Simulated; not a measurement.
# What went wrong? generalised stacking fault on (111) (shuffle set) of a GaAs-GaSb solid solution (48 atoms)

Program: an electronic-structure code. The cell: 24 Ga, 10 Sb and 14 As.

Input file input.yaml:

```yaml
crystal:
  lattice:
    - [8.2665, 0.0, 0.0]
    - [0.0, 7.159, 0.0]
    - [0.34447, 0.0, 20.24871]
  atoms:
    - { symbol: Ga, position: [0.71266, 0.49949, 0.93768] }
    - { symbol: Sb, position: [0.74689, 0.4992, 0.06321] }
    - { symbol: Ga, position: [0.74559, 0.83, 0.10396] }
    - { symbol: As, position: [0.73917, 0.83388, 0.2295] }
    - { symbol: Ga, position: [0.21189, 0.49954, 0.93758] }
    - { symbol: As, position: [0.24816, 0.4992, 0.06177] }
    - { symbol: Ga, position: [0.24594, 0.82928, 0.10454] }
    - { symbol: As, position: [0.24043, 0.834, 0.22878] }
    - { symbol: Ga, position: [0.46079, 0.99956, 0.93837] }
    - { symbol: As, position: [0.49782, 0.99925, 0.06255] }
    - { symbol: Ga, position: [0.49679, 0.33332, 0.10376] }
    - { symbol: As, position: [0.49139, 0.3356, 0.22934] }
    - { symbol: Ga, position: [0.48754, 0.66593, 0.2709] }
    - { symbol: As, position: [0.48289, 0.66478, 0.39516] }
    - { symbol: Ga, position: [0.74053, 0.16793, 0.27045] }
    - { symbol: Sb, position: [0.73464, 0.16633, 0.39564] }
    - { symbol: Ga, position: [0.72939, 0.49978, 0.43723] }
    - { symbol: Sb, position: [0.72794, 0.49925, 0.56253] }
    [... 24 atom lines left out ...]
    - { symbol: Ga, position: [0.97685, 0.33333, 0.60397] }
    - { symbol: As, position: [0.96862, 0.33141, 0.72925] }
    - { symbol: Ga, position: [0.97015, 0.66722, 0.77169] }
    - { symbol: As, position: [0.96032, 0.66543, 0.89609] }
    - { symbol: Ga, position: [0.21753, 0.16662, 0.77061] }
    - { symbol: Sb, position: [0.21442, 0.16416, 0.8957] }
kpoints:
  mp_grid: { grid: [2, 2, 1] }
hamiltonian:
  xc: pbe
scf:
  max_iter: 75
output:
  forces: true
```

Launch:

```bash
> dft run input.yaml --threads 4 --pin off --max-ram 15872MiB --backend cpu --events-out ev --progress --plain --runs-dir out
```

Log:

```text
Error: YAML parse error: `scf.occupations.method` is required: fixed only where the cell keeps a band gap throughout the run, explicit beside scf.occupations.values (under evaluate: without them), else a smearing such as fermi_dirac (scf.occupations.width is optional; its entry in the input reference gives the default)
```

The job ended after 0.02 s (4 threads of Intel Xeon 6975P-C (Granite Rapids), shared host; peak memory 0.028 GiB).

**Question.** What is wrong with this input, and how is it mended?

No occupation method: scf.occupations.method removed and scf.occupations.width removed.

The fix is to set scf.occupations.method back to "gaussian" and set scf.occupations.width back to 0.05.

The program refused it before any cycle.

[Logs are printed without paths, hosts, clocks, repeated set-up lines and the standing remarks that a program may print on its own settings, such as how far it seeks lower states.]

[Hosts, paths, dates, database ids (printed as entryN), source tags and the programs' standing remarks are cut or masked in the printed files.]
